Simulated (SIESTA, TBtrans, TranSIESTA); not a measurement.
# Transport through 5 atomic layers of Ge(001), Ge-terminated, between Au(100) leads (relaxed at zero bias, lead layers held)

Aim: how much does the transmission of 5 atomic layers of Ge(001), Ge-terminated, between Au(100) leads (relaxed at zero bias, lead layers held) hang on the level of theory, and what does each level cost? The current runs along the third cell vector; the first and last atoms are layers of the leads.

Method: PBE, numerical atomic orbitals (DZP), PseudoDojo norm-conserving files converted to PSML; other levels are named step by step, in the first sound run; inputs show where later runs differ, in SIESTA 5.4.2, TranSIESTA 5.4.2 and TBtrans 5.4.2.

### Step 1. Set-up

The cell holds 31 atoms: 26 Au and 5 Ge. Cell: a = 4.170 Å, b = 4.170 Å, c = 33.895 Å, α = 90.0°, β = 90.0°, γ = 90.0°. Regions: left electrode layer, 8 atoms (8 Au); scattering region, 15 atoms (10 Au and 5 Ge); right electrode layer, 8 atoms (8 Au). The structure's axis is c.

### Step 2. Relaxation with the leads held

The cell was put together by a script, and a conductance hangs on how the channel binds, so the channel relaxes first, in a cell of fixed length. The input lists the atoms that are held; the electrode layers are among them, since they must match the electrode run.

RELAX.fdf reads:

```
SystemLabel RELAX
NumberOfAtoms 31
NumberOfSpecies 2
%block ChemicalSpeciesLabel
  1 79 Au
  2 32 Ge
%endblock ChemicalSpeciesLabel
LatticeConstant 1.0 Ang
%block LatticeVectors
  4.170000 0.000000 0.000000
  0.000000 4.170000 0.000000
  0.000000 0.000000 33.895206
%endblock LatticeVectors
AtomicCoordinatesFormat Ang
%block AtomicCoordinatesAndAtomicSpecies
  0.000000 0.000000 1.042500 1
  2.085000 2.085000 1.042500 1
  2.085000 0.000000 3.127500 1
  0.000000 2.085000 3.127500 1
  0.000000 0.000000 5.212500 1
  2.085000 2.085000 5.212500 1
  2.085000 0.000000 7.297500 1
  0.000000 2.085000 7.297500 1
  0.000000 0.000000 9.382500 1
  2.085000 2.085000 9.382500 1
  2.085000 0.000000 11.467500 1
  0.000000 2.085000 11.467500 1
  0.000000 0.000000 13.086875 2
  2.085000 0.000000 14.495989 2
  2.085000 2.085000 15.905103 2
  0.000000 2.085000 17.314217 2
  0.000000 0.000000 18.723331 2
  2.085000 0.000000 20.342706 1
  0.000000 2.085000 20.342706 1
  0.000000 0.000000 22.427706 1
  2.085000 2.085000 22.427706 1
  2.085000 0.000000 24.512706 1
  0.000000 2.085000 24.512706 1
  0.000000 0.000000 26.597706 1
  2.085000 2.085000 26.597706 1
  2.085000 0.000000 28.682706 1
  0.000000 2.085000 28.682706 1
  0.000000 0.000000 30.767706 1
  2.085000 2.085000 30.767706 1
  2.085000 0.000000 32.852706 1
  0.000000 2.085000 32.852706 1
%endblock AtomicCoordinatesAndAtomicSpecies
XC.Functional GGA
XC.Authors PBE
PAO.BasisSize DZP
PAO.EnergyShift 0.01 Ry
PAO.SplitNorm 0.15
Mesh.Cutoff 300 Ry
ElectronicTemperature 800 K
Spin non-polarized
MaxSCFIterations 100
SCF.MustConverge false
SCF.DM.Tolerance 0.0002
SCF.H.Tolerance 0.002 eV
SCF.Mixer.Method Pulay
SCF.Mixer.Weight 0.05
SCF.Mixer.History 10
WriteMullikenPop 1
%block kgrid.MonkhorstPack
  6 0 0 0.0
  0 6 0 0.0
  0 0 2 0.0
%endblock kgrid.MonkhorstPack
Diag.ParallelOverK true
MD.TypeOfRun Broyden
MD.Steps 40
MD.MaxForceTol 0.05 eV/Ang
MD.MaxDispl 0.15 Ang
Geometry.Must.Converge false
WriteForces true
WriteMDXmol true
%block Geometry.Constraints
  atom [1 -- 8]
  atom [24 -- 31]
%endblock Geometry.Constraints
```

On the command line:

```
$ OMP_NUM_THREADS=1 mpirun -n 4 siesta RELAX.fdf > relax.out
```

Output:

```text
[set-up: chosen lines alone; mixer, timer, moment and ruler lines and repeats of a warning are left out throughout]
                           *  WELCOME TO SIESTA  *
reinit: Reading from file RELAX.fdf
reinit: System Label: RELAX
Semicore shell(s) with  8 electrons included in the valence for Au
Semicore shell(s) with 10 electrons included in the valence for Ge
%block PAO.Basis                 # Define Basis set
# WARNING: This information might be incomplete!
Au                    5                    # Species label, number of l-shells
 n=5   0   1                         # n, l, Nzeta
   2.437
   1.000
 n=6   0   2                         # n, l, Nzeta
   6.130      4.444
   1.000      1.000
 n=5   1   1                         # n, l, Nzeta
   2.867
   1.000
 n=6   1   1                         # n, l, Nzeta
   6.130
   1.000
 n=5   2   2                         # n, l, Nzeta
   4.668      3.122
   1.000      1.000
Ge                    4                    # Species label, number of l-shells
 n=4   0   2                         # n, l, Nzeta
   5.264      3.748
   1.000      1.000
 n=4   1   2                         # n, l, Nzeta
   6.996      5.083
   1.000      1.000
 n=3   2   1                         # n, l, Nzeta
   2.782
   1.000
 n=4   2   1                         # n, l, Nzeta
   6.996
   1.000
%endblock PAO.Basis
siesta: System type = bulk
initatomlists: Number of atoms, orbitals, and projectors:     31   584   740
redata: Spin configuration                          = none
redata: Mesh Cutoff                                 =   300.0000 Ry
redata: Max. number of SCF Iter                     =      100
Total number of electrons:   564.000000
siesta: k-grid: Number of k-points = 46
  [ 1 -- 8 ]
  [ 24 -- 31 ]
                        Begin Broyden opt. move =      0
Attempting to read DM from file... Failed...
InitMesh: MESH = 48 x 48 x 360 = 829440
InitMesh: Mesh cutoff (required, used) =   300.000   311.767 Ry
[...]
iscf     Eharris(eV)        E_KS(eV)     FreeEng(eV)     dDmax    Ef(eV) dHmax(eV)
   scf:    1  -114311.467058  -116071.897907  -116072.151551  1.726341 -0.022409193.330441
   scf:    2   -65599.808587  -101613.982313  -101614.256710  9.971357  1.008503705.522584
   scf:    3  -115955.816887  -116855.397601  -116855.569711 10.135630 -0.411842 51.184509
   scf:    4  -116923.810782  -116908.388236  -116908.589744  0.250599 -0.524782 12.725161
   scf:    5  -116938.242030  -116923.965912  -116924.154847  0.114354 -0.729636  8.603615
   scf:    6  -116983.299687  -116959.831674  -116959.973844  0.423963 -1.520673  6.113232
   scf:    7  -116964.378202  -116963.154987  -116963.287900  0.134619 -1.753915  5.696105
   scf:    8  -116963.948231  -116963.932824  -116964.063124  0.067678 -1.852065  2.216054
   scf:    9  -116962.962058  -116963.877092  -116964.009144  0.076980 -1.896082  1.677637
   scf:   10  -116963.979556  -116964.065387  -116964.196627  0.033939 -1.898793  2.603421
   scf:   11  -116964.281330  -116964.199951  -116964.330958  0.019893 -1.905816  1.816506
   scf:   12  -116964.261895  -116964.260006  -116964.391588  0.007676 -1.909763  0.296734
[... 160 or more further cycles, with the geometry moves between them ...]
   scf:    2   -26274.876825   -86811.467016   -86811.754035 15.938235 -0.177767**********
   scf:    3  -117047.793429  -116963.366698  -116963.496553 15.908841 -1.943791  6.709061
   scf:    4  -116964.551425  -116964.328829  -116964.459555  0.023189 -1.943399  3.242819
   scf:    5  -116964.557336  -116964.457345  -116964.587666  0.005782 -1.944822  2.183338
   scf:    6  -116964.582140  -116964.540440  -116964.670338  0.006869 -1.946357  0.795895
   scf:    7  -116964.553927  -116964.550912  -116964.680630  0.004461 -1.946768  0.150274
   scf:    8  -116964.549381  -116964.550279  -116964.680041  0.000940 -1.946574  0.238684
   scf:    9  -116964.551511  -116964.551251  -116964.680965  0.001463 -1.946669  0.032629
   scf:   10  -116964.551264  -116964.551262  -116964.680980  0.000422 -1.946665  0.020674
mix: Pulay -- inversion failed, > SVD [rank/size] 3 / 9
   scf:   11  -116964.551265  -116964.551264  -116964.680985  0.000046 -1.946657  0.012647
   scf:   12  -116964.551219  -116964.551255  -116964.680973  0.000294 -1.946672  0.029433
   scf:   13  -116964.551256  -116964.551263  -116964.680988  0.000198 -1.946660  0.000656
SCF Convergence by DM+H criterion
max |DM_out - DM_in|         :     0.0001981516
max |H_out - H_in|      (eV) :     0.0006558824
SCF cycle converged after 13 iterations
[...]
siesta: E_KS(eV) =          -116964.5513
[...]
Max    0.035628    constrained
[...]
outcoor: Relaxed atomic coordinates (Ang):
[...]
siesta: Final energy (eV):
siesta:  Band Struct. =  -17991.838883
siesta:       Kinetic =   39181.079246
siesta:       Hartree =   56301.531652
siesta:         Edftu =       0.000000
siesta:       Eso     =       0.000000
siesta:    Ext. field =       0.000000
siesta:         Exch. =  -20159.496546
siesta:         Corr. =   -1229.261229
siesta:     Bulk bias =       0.000000
siesta:   Exch.-corr. =  -21388.757775
siesta:  Ion-electron = -154576.786278
siesta:       Ion-ion =  -36481.618107
siesta:       Ekinion =       0.000000
siesta: D3 dispersion =       0.000000
siesta:         Total = -116964.551263
siesta:         Fermi =      -1.946660
siesta: Atomic forces (eV/Ang):
siesta:      1   -0.000000    0.000000   -0.005763
siesta:      2    0.000000   -0.000000   -0.021315
siesta:      3   -0.000000   -0.000000   -0.009651
siesta:      4    0.000000   -0.000000   -0.012247
siesta:      5   -0.000000    0.000000    0.018179
siesta:      6   -0.000000   -0.000000   -0.030255
siesta:      7   -0.000000    0.000000   -0.383445
siesta:      8    0.000000   -0.000000   -0.398612
siesta:      9    0.000000    0.000000    0.000953
siesta:     10   -0.000000   -0.000000   -0.021987
siesta:     11   -0.000000    0.000000    0.026230
siesta:     12    0.000001   -0.000000   -0.002249
siesta:     13    0.000001    0.000000    0.022319
siesta:     14   -0.000000    0.000001    0.011399
siesta:     15    0.000000   -0.000001    0.025942
siesta:     16    0.000000    0.000000    0.034995
siesta:     17    0.000000   -0.000000    0.022490
siesta:     18   -0.000001   -0.000001    0.035628
siesta:     19    0.000001    0.000000   -0.018589
siesta:     20   -0.000000   -0.000000    0.019419
siesta:     21   -0.000001    0.000000    0.024538
siesta:     22    0.000000    0.000000    0.007414
siesta:     23    0.000000   -0.000000    0.005063
siesta:     24    0.000000    0.000000    0.274428
siesta:     25    0.000000   -0.000000    0.317031
siesta:     26   -0.000000    0.000000   -0.000514
siesta:     27    0.000000   -0.000000   -0.004632
siesta:     28   -0.000000   -0.000000    0.020658
siesta:     29    0.000000    0.000000    0.036417
siesta:     30   -0.000000    0.000000    0.003315
siesta:     31    0.000000   -0.000000    0.004036
siesta: ----------------------------------------
siesta:    Tot    0.000001   -0.000000    0.001196
[...]
WARNING: BASIS_ENTHALPY and BASIS_HARRIS_ENTHALPY files are deprecated. They will be removed in future releases.
[...]
Mulliken Atomic Populations:
Atom #   charge [q] valence [e]  Species
     1    -0.001803   19.001803  Au
     2    -0.000508   19.000508  Au
     3     0.000726   18.999274  Au
     4     0.001151   18.998849  Au
     5     0.005024   18.994976  Au
     6     0.005360   18.994640  Au
     7    -0.000110   19.000110  Au
     8    -0.002546   19.002546  Au
     9    -0.000898   19.000898  Au
    10    -0.076492   19.076492  Au
    11     0.181166   18.818834  Au
    12     0.414079   18.585921  Au
    13    -0.630364   14.630364  Ge
    14     0.102319   13.897681  Ge
    15     0.005882   13.994118  Ge
    16     0.098684   13.901316  Ge
    17    -0.621580   14.621580  Ge
    18     0.407316   18.592684  Au
    19     0.173054   18.826946  Au
    20     0.006164   18.993836  Au
    21    -0.064452   19.064452  Au
    22    -0.009006   19.009006  Au
    23    -0.005718   19.005718  Au
    24     0.001470   18.998530  Au
    25     0.001944   18.998056  Au
    26     0.004429   18.995571  Au
    27     0.004052   18.995948  Au
    28    -0.001639   19.001639  Au
    29    -0.000386   19.000386  Au
    30     0.001334   18.998666  Au
    31     0.001347   18.998653  Au
--------------------
 Total    -0.000000
[...]
Job completed
Job completed
```

Run time: 40 min. Hardware: 4 MPI ranks of Arm Neoverse V1, shared host; peak memory 1.3 GiB.

The steps of the relaxation:

| step | energy less that of the first step (eV) |
| --- | --- |
| 1 | 0.0000 |
| 2 | -0.0427 |
| 3 | -0.1913 |
| 4 | -0.1729 |
| 5 | -0.2244 |
| 6 | -0.2447 |
| 7 | -0.2462 |
| 8 | -0.2604 |
| 9 | -0.2645 |
| 10 | -0.2664 |
| 11 | -0.2742 |
| 12 | -0.2764 |
| 13 | -0.2783 |

The atoms that moved most (Å):

| atom | dx | dy | dz | length |
| --- | --- | --- | --- | --- |
| Au19 | 0.000 | 0.000 | 0.269 | 0.269 |
| Au11 | 0.000 | 0.000 | -0.234 | 0.234 |
| Au21 | 0.000 | 0.000 | 0.145 | 0.145 |
| Au20 | 0.000 | 0.000 | 0.121 | 0.121 |
| Ge17 | 0.000 | 0.000 | 0.095 | 0.095 |
| Au10 | 0.000 | 0.000 | -0.093 | 0.093 |
| Ge13 | 0.000 | 0.000 | -0.080 | 0.080 |
| Au9 | 0.000 | 0.000 | -0.073 | 0.073 |

Final coordinates:

```xyz
31
Lattice="4.1700 0.0000 0.0000 0.0000 4.1700 0.0000 0.0000 0.0000 33.8952" Properties=species:S:1:pos:R:3 pbc="T T T"
Au    0.0000    0.0000    1.0425
Au    2.0850    2.0850    1.0425
Au    2.0850    0.0000    3.1275
Au    0.0000    2.0850    3.1275
Au    0.0000    0.0000    5.2125
Au    2.0850    2.0850    5.2125
Au    2.0850    0.0000    7.2975
Au    0.0000    2.0850    7.2975
Au    0.0000    0.0000    9.3092
Au    2.0850    2.0850    9.2896
Au    2.0850    0.0000   11.2339
Au    0.0000    2.0850   11.4545
Ge    0.0000    0.0000   13.0064
Ge    2.0850    0.0000   14.4805
Ge    2.0850    2.0850   15.9069
Ge    0.0000    2.0850   17.3359
Ge    0.0000    0.0000   18.8188
Au    2.0850    0.0000   20.3790
Au    0.0000    2.0850   20.6114
Au    0.0000    0.0000   22.5486
Au    2.0850    2.0850   22.5725
Au    2.0850    0.0000   24.5788
Au    0.0000    2.0850   24.5784
Au    0.0000    0.0000   26.5977
Au    2.0850    2.0850   26.5977
Au    2.0850    0.0000   28.6827
Au    0.0000    2.0850   28.6827
Au    0.0000    0.0000   30.7677
Au    2.0850    2.0850   30.7677
Au    2.0850    0.0000   32.8527
Au    0.0000    2.0850   32.8527
```

This step gave:

- free energy: -116964.6810 eV
- Fermi energy: -1.947 eV
- orbitals: 584
- largest force component on a free atom: 0.03563 eV/Å
- geometry steps: 14

The path lists 13 of the run's 14 geometries; the energy of the last one is missing from the table. From the first geometry to the last the energy changes by -0.280 eV.

### Step 3. The electrode

This step: PBE, numerical atomic orbitals (DZP), PseudoDojo norm-conserving files converted to PSML; periodic bulk run (SIESTA 5.4.2).

System of this step: principal layer of the lead. The cell holds 8 atoms: 8 Au. Cell: a = 4.170 Å, b = 4.170 Å, c = 8.340 Å, α = 90.0°, β = 90.0°, γ = 90.0°. The structure's axis is c.

The half-infinite leads enter through self-energies, which come from the Hamiltonian of one bulk principal layer. This run also gives the lead's Fermi level, to which the junction is matched.

ELEC.fdf reads:

```
SystemLabel ELEC
NumberOfAtoms 8
NumberOfSpecies 2
%block ChemicalSpeciesLabel
  1 79 Au
  2 32 Ge
%endblock ChemicalSpeciesLabel
LatticeConstant 1.0 Ang
%block LatticeVectors
  4.170000 0.000000 0.000000
  0.000000 4.170000 0.000000
  0.000000 0.000000 8.340000
%endblock LatticeVectors
AtomicCoordinatesFormat Ang
%block AtomicCoordinatesAndAtomicSpecies
  0.000000 0.000000 1.042500 1
  2.085000 2.085000 1.042500 1
  2.085000 0.000000 3.127500 1
  0.000000 2.085000 3.127500 1
  0.000000 0.000000 5.212500 1
  2.085000 2.085000 5.212500 1
  2.085000 0.000000 7.297500 1
  0.000000 2.085000 7.297500 1
%endblock AtomicCoordinatesAndAtomicSpecies
XC.Functional GGA
XC.Authors PBE
PAO.BasisSize DZP
PAO.EnergyShift 0.01 Ry
PAO.SplitNorm 0.15
Mesh.Cutoff 300 Ry
ElectronicTemperature 300 K
Spin non-polarized
MaxSCFIterations 200
SCF.MustConverge true
SCF.DM.Tolerance 0.0001
SCF.H.Tolerance 0.001 eV
SCF.Mixer.Method Pulay
SCF.Mixer.Weight 0.05
SCF.Mixer.History 10
WriteMullikenPop 1
%block kgrid.MonkhorstPack
  6 0 0 0.0
  0 6 0 0.0
  0 0 12 0.0
%endblock kgrid.MonkhorstPack
Diag.ParallelOverK true
TS.HS.Save true
TS.DE.Save true
```

On the command line:

```
$ OMP_NUM_THREADS=1 mpirun -n 4 siesta ELEC.fdf > dzp.lead.out
```

Output:

```text
[set-up: chosen lines alone; mixer, timer, moment and ruler lines and repeats of a warning are left out throughout]
                           *  WELCOME TO SIESTA  *
reinit: Reading from file ELEC.fdf
reinit: System Label: ELEC
Semicore shell(s) with  8 electrons included in the valence for Au
Semicore shell(s) with 10 electrons included in the valence for Ge
%block PAO.Basis                 # Define Basis set
# WARNING: This information might be incomplete!
Au                    5                    # Species label, number of l-shells
 n=5   0   1                         # n, l, Nzeta
   2.437
   1.000
 n=6   0   2                         # n, l, Nzeta
   6.130      4.444
   1.000      1.000
 n=5   1   1                         # n, l, Nzeta
   2.867
   1.000
 n=6   1   1                         # n, l, Nzeta
   6.130
   1.000
 n=5   2   2                         # n, l, Nzeta
   4.668      3.122
   1.000      1.000
Ge                    4                    # Species label, number of l-shells
 n=4   0   2                         # n, l, Nzeta
   5.264      3.748
   1.000      1.000
 n=4   1   2                         # n, l, Nzeta
   6.996      5.083
   1.000      1.000
 n=3   2   1                         # n, l, Nzeta
   2.782
   1.000
 n=4   2   1                         # n, l, Nzeta
   6.996
   1.000
%endblock PAO.Basis
siesta: System type = bulk
initatomlists: Number of atoms, orbitals, and projectors:      8   152   200
redata: Spin configuration                          = none
redata: Mesh Cutoff                                 =   300.0000 Ry
redata: Max. number of SCF Iter                     =      200
Total number of electrons:   152.000000
siesta: k-grid: Number of k-points = 240
Attempting to read DM from file... Failed...
InitMesh: MESH = 48 x 48 x 90 = 207360
InitMesh: Mesh cutoff (required, used) =   300.000   321.851 Ry
[...]
iscf     Eharris(eV)        E_KS(eV)     FreeEng(eV)     dDmax    Ef(eV) dHmax(eV)
   scf:    1   -32185.910798   -32225.055074   -32225.065596  1.796731  0.693016 11.990292
   scf:    2   -32236.641173   -32230.953244   -32230.963551  0.103014  0.419524 10.613905
   scf:    3   -32260.927681   -32251.847213   -32251.854933  0.662901 -1.443272  0.136670
   scf:    4   -32251.781225   -32251.820534   -32251.828362  0.018868 -1.514937  0.263518
   scf:    5   -32251.868657   -32251.850413   -32251.858054  0.016492 -1.559256  0.049754
   scf:    6   -32251.846700   -32251.849534   -32251.857133  0.007368 -1.545263  0.079564
   scf:    7   -32251.851424   -32251.850924   -32251.858540  0.005021 -1.556453  0.006072
mix: Pulay -- inversion failed, > SVD [rank/size] 4 / 6
   scf:    8   -32251.850933   -32251.850933   -32251.858547  0.000454 -1.555685  0.001430
   scf:    9   -32251.850932   -32251.850932   -32251.858547  0.000003 -1.555665  0.001424
   scf:   10   -32251.850932   -32251.850932   -32251.858547  0.000007 -1.555657  0.001343
   scf:   11   -32251.850932   -32251.850932   -32251.858547  0.000006 -1.555649  0.001265
   scf:   12   -32251.850932   -32251.850932   -32251.858548  0.000097 -1.555519  0.000104
SCF Convergence by DM+H criterion
max |DM_out - DM_in|         :     0.0000974670
max |H_out - H_in|      (eV) :     0.0001039716
SCF cycle converged after 12 iterations
[...]
siesta: E_KS(eV) =           -32251.8509
[...]
Max    0.027535    constrained
[...]
siesta: Final energy (eV):
siesta:  Band Struct. =   -5007.516818
siesta:       Kinetic =    9241.665178
siesta:       Hartree =    5919.500859
siesta:         Edftu =       0.000000
siesta:       Eso     =       0.000000
siesta:    Ext. field =       0.000000
siesta:         Exch. =   -5336.336898
siesta:         Corr. =    -329.981047
siesta:     Bulk bias =       0.000000
siesta:   Exch.-corr. =   -5666.317945
siesta:  Ion-electron =  -22022.385210
siesta:       Ion-ion =  -19724.313815
siesta:       Ekinion =       0.000000
siesta: D3 dispersion =       0.000000
siesta:         Total =  -32251.850932
siesta:         Fermi =      -1.555519
[...]
WARNING: BASIS_ENTHALPY and BASIS_HARRIS_ENTHALPY files are deprecated. They will be removed in future releases.
[...]
Mulliken Atomic Populations:
Atom #   charge [q] valence [e]  Species
     1     0.000000   19.000000  Au
     2     0.000000   19.000000  Au
     3    -0.000000   19.000000  Au
     4     0.000000   19.000000  Au
     5    -0.000000   19.000000  Au
     6     0.000000   19.000000  Au
     7    -0.000000   19.000000  Au
     8    -0.000000   19.000000  Au
--------------------
 Total     0.000000
[...]
Job completed
Job completed
```

Wall time 20 s (4 MPI ranks); peak memory 0.74 GiB.

This step gave:

```yaml
free_energy: -32251.8585 eV
fermi_energy: -1.556 eV
orbitals: 152
largest_coupling_past_the_next_principal_layer: 0 eV
```

SIESTA lists orbital radii in bohr. The longest on the lead's atoms, 6.13 bohr, is 3.24 Å, so two such orbitals overlap up to 6.49 Å; the nearest atoms of layers two apart are 10.63 Å apart. The projectors of the pseudopotentials let the Hamiltonian reach a little farther than the overlap.

The open system couples each principal layer to its neighbours alone. The stored Hamiltonian has no element past the next layer.

[end of part 1 of 5]

[Logs are printed without paths, hosts, clocks, repeated set-up lines and the standing remarks that a program may print on its own settings, such as how far it seeks lower states.]

[Hosts, paths, dates, database ids (printed as entryN), source tags and the programs' standing remarks are cut or masked in the printed files.]

[The hand estimate by Mott's formula is printed only where it lies within 25 % of the full integral.]
